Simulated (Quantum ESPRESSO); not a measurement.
# GaAs: band edges, effective masses and transport, part 5 of 6

Wanted: the gap, valleys, effective masses and constant-relaxation-time transport of GaAs.

Quantum ESPRESSO 7.5; DFT PBEsol, scalar-relativistic, plane waves, GBRV ultrasoft pseudopotentials.

So far, gap on the ground-state mesh (eV): step 2 (a first look on a coarse mesh) 0.450; step 3 (relaxation) 0.442. The relaxed cell has a = 5.656 Å (conventional setting).

## 7. Locating the extrema

An extremum need not lie on a mesh point. Small steps around each candidate give slope and curvature, and a Newton step moves towards the true extremum.

Input file bands.in:

```
&control
  verbosity = 'high'
   calculation = 'bands'
   prefix = 'x'
   outdir = './tmp'
   pseudo_dir = './pseudo'
/
&system
  nbnd = 20
   ibrav = 0
   nat = 2
   ntyp = 2
   ecutwfc = 45.0
   ecutrho = 270.0
   occupations = 'fixed'
/
&electrons
  diago_full_acc = .true.
  diago_thr_init = 1.0d-9
   conv_thr = 1.0d-12
   mixing_beta = 0.7
   electron_maxstep = 100
/
ATOMIC_SPECIES
 Ga     69.7230  Ga.upf
 As     74.9216  As.upf
CELL_PARAMETERS angstrom
     0.000000000    2.827987136    2.827987136
     2.827987136    0.000000000    2.827987136
     2.827987136    2.827987136    0.000000000
ATOMIC_POSITIONS crystal
 Ga     0.000000000   0.000000000   0.000000000
 As     0.250000000   0.250000000   0.250000000
K_POINTS crystal
 19
   0.000000000  0.444444444  0.444444444 1
   0.000000000  0.468500706  0.468500706 1
   0.024056261  0.444444444  0.468500706 1
   0.024056261  0.468500706  0.444444444 1
   0.017010345  0.461454790  0.478465135 1
  -0.017010345  0.461454790  0.444444444 1
   0.017010345  0.478465135  0.461454790 1
  -0.017010345  0.444444444  0.461454790 1
   0.034020691  0.461454790  0.461454790 1
   0.000000000  0.427434099  0.461454790 1
   0.000000000  0.420388183  0.420388183 1
  -0.024056261  0.444444444  0.420388183 1
  -0.024056261  0.420388183  0.444444444 1
  -0.017010345  0.427434099  0.410423754 1
   0.017010345  0.427434099  0.444444444 1
  -0.017010345  0.410423754  0.427434099 1
   0.017010345  0.444444444  0.427434099 1
  -0.034020691  0.427434099  0.427434099 1
   0.000000000  0.461454790  0.427434099 1
```

Started as:

```sh
$ OMP_NUM_THREADS=1 mpirun -n 8 pw.x -nk 8 -in bands.in > bands.out
```

Output:

```text
[banner, memory and clock lines left out]
Program PWSCF v.7.5

     Atomic positions and unit cell read from directory:
     ./tmp/x.save/

     Message from routine setup:
     using ibrav=0 with symmetry is DISCOURAGED, use correct ibrav instead

     G-vector sticks info

     bravais-lattice index     =            0
     lattice parameter (alat)  =       7.5577  a.u.
     unit-cell volume          =     305.2523 (a.u.)^3
     number of atoms/cell      =            2
     number of atomic types    =            2
     number of electrons       =        24.00
     number of Kohn-Sham states=           20
     kinetic-energy cutoff     =      45.0000  Ry
     charge density cutoff     =     270.0000  Ry
     Exchange-correlation= SLA  PW   PSX  PSC
                           (   1   4  10   8   0   0   0)

     celldm(1)=   7.557729  celldm(2)=   0.000000  celldm(3)=   0.000000
     celldm(4)=   0.000000  celldm(5)=   0.000000  celldm(6)=   0.000000

     crystal axes: (cart. coord. in units of alat)
               a(1) = (   0.000000   0.707107   0.707107 )
               a(2) = (   0.707107   0.000000   0.707107 )
               a(3) = (   0.707107   0.707107   0.000000 )

     reciprocal axes: (cart. coord. in units 2 pi/alat)
               b(1) = ( -0.707107  0.707107  0.707107 )
               b(2) = (  0.707107 -0.707107  0.707107 )
               b(3) = (  0.707107  0.707107 -0.707107 )

     PseudoPot. # 1 for Ga read from file:
     ./pseudo/Ga.upf
     Pseudo is Ultrasoft + core correction, Zval = 19.0
     Using radial grid of  871 points,  6 beta functions with:
                l(1) =   0
                l(2) =   0
                l(3) =   1
                l(4) =   1
                l(5) =   2
                l(6) =   2
     Q(r) pseudized with  8 coefficients,  rinner =    1.250   1.250   1.250
                                                       1.250   1.250

     PseudoPot. # 2 for As read from file:
     ./pseudo/As.upf
     Pseudo is Ultrasoft + core correction, Zval =  5.0
     Using radial grid of  875 points,  6 beta functions with:
                l(1) =   0
                l(2) =   0
                l(3) =   1
                l(4) =   1
                l(5) =   2
                l(6) =   2
     Q(r) pseudized with  8 coefficients,  rinner =    1.300   1.300   1.300
                                                       1.300   1.300

     atomic species   valence    mass     pseudopotential
     Ga               19.00    69.72300     Ga( 1.00)
     As                5.00    74.92160     As( 1.00)

     24 Sym. Ops. (no inversion) found

   Cartesian axes

     site n.     atom                  positions (alat units)
         1        Ga     tau(   1) = (   0.0000000   0.0000000   0.0000000  )
         2        As     tau(   2) = (   0.3535534   0.3535534   0.3535534  )

   Crystallographic axes

     site n.     atom                  positions (cryst. coord.)
         1        Ga     tau(   1) = (  0.0000000  0.0000000  0.0000000  )
         2        As     tau(   2) = (  0.2500000  0.2500000  0.2500000  )

     number of k points=    19
                       cart. coord. in units 2pi/alat
        k(    1) = (   0.6285394   0.0000000  -0.0000000), wk =   0.1052632
        k(    2) = (   0.6625601  -0.0000000   0.0000000), wk =   0.1052632
        k(    3) = (   0.6285394   0.0340207  -0.0000000), wk =   0.1052632
        k(    4) = (   0.6285394  -0.0000000   0.0340207), wk =   0.1052632
        k(    5) = (   0.6525956   0.0240563   0.0000000), wk =   0.1052632
        k(    6) = (   0.6525956  -0.0240563   0.0000000), wk =   0.1052632
        [...]

                       cryst. coord.
        k(    1) = (  -0.0000000   0.4444444   0.4444444), wk =   0.1052632
        k(    2) = (  -0.0000000   0.4685007   0.4685007), wk =   0.1052632
        k(    3) = (   0.0240563   0.4444444   0.4685007), wk =   0.1052632
        k(    4) = (   0.0240563   0.4685007   0.4444444), wk =   0.1052632
        k(    5) = (   0.0170103   0.4614548   0.4784651), wk =   0.1052632
        k(    6) = (  -0.0170103   0.4614548   0.4444444), wk =   0.1052632
        [...]

     Dense  grid:    22995 G-vectors     FFT dimensions: (  40,  40,  40)

     Smooth grid:    12387 G-vectors     FFT dimensions: (  36,  36,  36)

     Dynamical RAM for                 wfc:       0.47 MB

     Dynamical RAM for     wfc (w. buffer):       0.47 MB

     Dynamical RAM for           str. fact:       0.70 MB

     Dynamical RAM for           local pot:       0.00 MB

     Dynamical RAM for          nlocal pot:       0.85 MB

     Dynamical RAM for                qrad:       2.64 MB

     Dynamical RAM for          rho,v,vnew:       2.52 MB

     Dynamical RAM for           G-vectors:       1.41 MB

     Dynamical RAM for          h,s,v(r/c):       0.07 MB

     Dynamical RAM for          <psi|beta>:       0.01 MB

     Dynamical RAM for                 psi:       0.95 MB

     Dynamical RAM for                hpsi:       0.95 MB

     Dynamical RAM for                spsi:       0.95 MB

     Dynamical RAM for      wfcinit/wfcrot:       0.96 MB

     Dynamical RAM for           addusdens:       8.51 MB

     The potential is recalculated from file :
     ./tmp/x.save/charge-density

     Starting wfcs are   16 randomized atomic wfcs +    4 random wfcs

     Band Structure Calculation
     Davidson diagonalization with overlap

     Computing kpt #:     1  of     3 on this pool

     Computing kpt #:     2  of     3 on this pool

     Computing kpt #:     3  of     3 on this pool

     ethr =  1.00E-09,  avg # of iterations = 59.5

     End of band structure calculation

          k = 0.6285 0.0000-0.0000 (  1576 PWs)   bands (ev):

   -86.9836 -86.9836 -86.9835  -7.7072  -7.5471  -7.5471  -7.5405  -7.5021
    -3.2412   0.5036   4.5015   4.5015   8.4547   8.8798  16.9077  16.9077
    17.5759  20.3099  20.6184  20.9717

          k = 0.6626-0.0000 0.0000 (  1584 PWs)   bands (ev):

   -86.9837 -86.9837 -86.9836  -7.7090  -7.5460  -7.5460  -7.5412  -7.5018
    -3.1416   0.3649   4.4667   4.4667   8.4722   8.7739  17.1578  17.1578
    17.8549  20.4788  20.5214  20.6740

          k = 0.6285 0.0340-0.0000 (  1568 PWs)   bands (ev):

   -86.9836 -86.9835 -86.9834  -7.7069  -7.5475  -7.5474  -7.5401  -7.5022
    -3.2389   0.5054   4.4739   4.4863   8.5045   8.9241  16.6811  16.8921
    17.6948  20.2510  20.3879  20.9901

          k = 0.6285-0.0000 0.0340 (  1568 PWs)   bands (ev):

   -86.9836 -86.9835 -86.9834  -7.7069  -7.5475  -7.5474  -7.5401  -7.5022
    -3.2389   0.5054   4.4739   4.4863   8.5045   8.9241  16.6811  16.8921
    17.6948  20.2510  20.3879  20.9901

     [... levels at further points cut ...]
          k = 0.6285-0.0241 0.0241 (  1567 PWs)   bands (ev):

   -86.9836 -86.9835 -86.9834  -7.7069  -7.5476  -7.5472  -7.5401  -7.5022
    -3.2389   0.5054   4.4514   4.5095   8.5007   8.9274  16.7239  16.8420
    17.7019  20.2829  20.3577  20.9571

     XML data file, pseudopotentials, collected wavefunctions
```

Run time: 2.2 s. Hardware: 8 MPI ranks of AMD EPYC 9B45 (Zen 5), shared host; peak memory 0.09 GiB.

## 8. Locating the extrema

Input file bands.in:

```
&control
  verbosity = 'high'
   calculation = 'bands'
   prefix = 'x'
   outdir = './tmp'
   pseudo_dir = './pseudo'
/
&system
  nbnd = 20
   ibrav = 0
   nat = 2
   ntyp = 2
   ecutwfc = 45.0
   ecutrho = 270.0
   occupations = 'fixed'
/
&electrons
  diago_full_acc = .true.
  diago_thr_init = 1.0d-9
   conv_thr = 1.0d-12
   mixing_beta = 0.7
   electron_maxstep = 100
/
ATOMIC_SPECIES
 Ga     69.7230  Ga.upf
 As     74.9216  As.upf
CELL_PARAMETERS angstrom
     0.000000000    2.827987136    2.827987136
     2.827987136    0.000000000    2.827987136
     2.827987136    2.827987136    0.000000000
ATOMIC_POSITIONS crystal
 Ga     0.000000000   0.000000000   0.000000000
 As     0.250000000   0.250000000   0.250000000
K_POINTS crystal
 19
   0.000000000  0.431437100  0.431437100 1
   0.000000000  0.439455853  0.439455853 1
   0.008018754  0.431437100  0.439455853 1
   0.008018754  0.439455853  0.431437100 1
   0.005670115  0.437107215  0.442777330 1
  -0.005670115  0.437107215  0.431437100 1
   0.005670115  0.442777330  0.437107215 1
  -0.005670115  0.431437100  0.437107215 1
   0.011340230  0.437107215  0.437107215 1
   0.000000000  0.425766985  0.437107215 1
   0.000000000  0.423418346  0.423418346 1
  -0.008018754  0.431437100  0.423418346 1
  -0.008018754  0.423418346  0.431437100 1
  -0.005670115  0.425766985  0.420096869 1
   0.005670115  0.425766985  0.431437100 1
  -0.005670115  0.420096869  0.425766985 1
   0.005670115  0.431437100  0.425766985 1
  -0.011340230  0.425766985  0.425766985 1
   0.000000000  0.437107215  0.425766985 1
```

Output:

```text
[banner, memory and clock lines left out]
Program PWSCF v.7.5

     Atomic positions and unit cell read from directory:
     ./tmp/x.save/

     Message from routine setup:
     using ibrav=0 with symmetry is DISCOURAGED, use correct ibrav instead

     G-vector sticks info

     bravais-lattice index     =            0
     lattice parameter (alat)  =       7.5577  a.u.
     unit-cell volume          =     305.2523 (a.u.)^3
     number of atoms/cell      =            2
     number of atomic types    =            2
     number of electrons       =        24.00
[...]
17.5062  20.2590  20.6467  21.0478

          k = 0.6101 0.0113 0.0000 (  1564 PWs)   bands (ev):

[...]
17.4103  20.1758  20.6482  21.1794

          k = 0.6101 0.0000 0.0113 (  1564 PWs)   bands (ev):

[...]
17.4103  20.1758  20.6482  21.1794

     [... levels at further points cut ...]
          k = 0.6101-0.0080 0.0080 (  1568 PWs)   bands (ev):

   -86.9835 -86.9835 -86.9834  -7.7058  -7.5480  -7.5479  -7.5400  -7.5023
    -3.3123   0.6053   4.5226   4.5291   8.4570   8.9558  16.7102  16.7302
    17.4106  20.1757  20.6487  21.1705

     XML data file, pseudopotentials, collected wavefunctions
```

Run time: 2.3 s. Hardware: 8 MPI ranks; peak memory 0.09 GiB.

(Part 5 of 6 ends here.)

[Launcher and loader lines and one remark on files are left out of these logs.]

[Logs are printed without paths, hosts, clocks, repeated set-up lines and the standing remarks that a program may print on its own settings, such as how far it seeks lower states.]

[Hosts, paths, dates, database ids (printed as entryN), source tags and the programs' standing remarks are cut or masked in the printed files.]
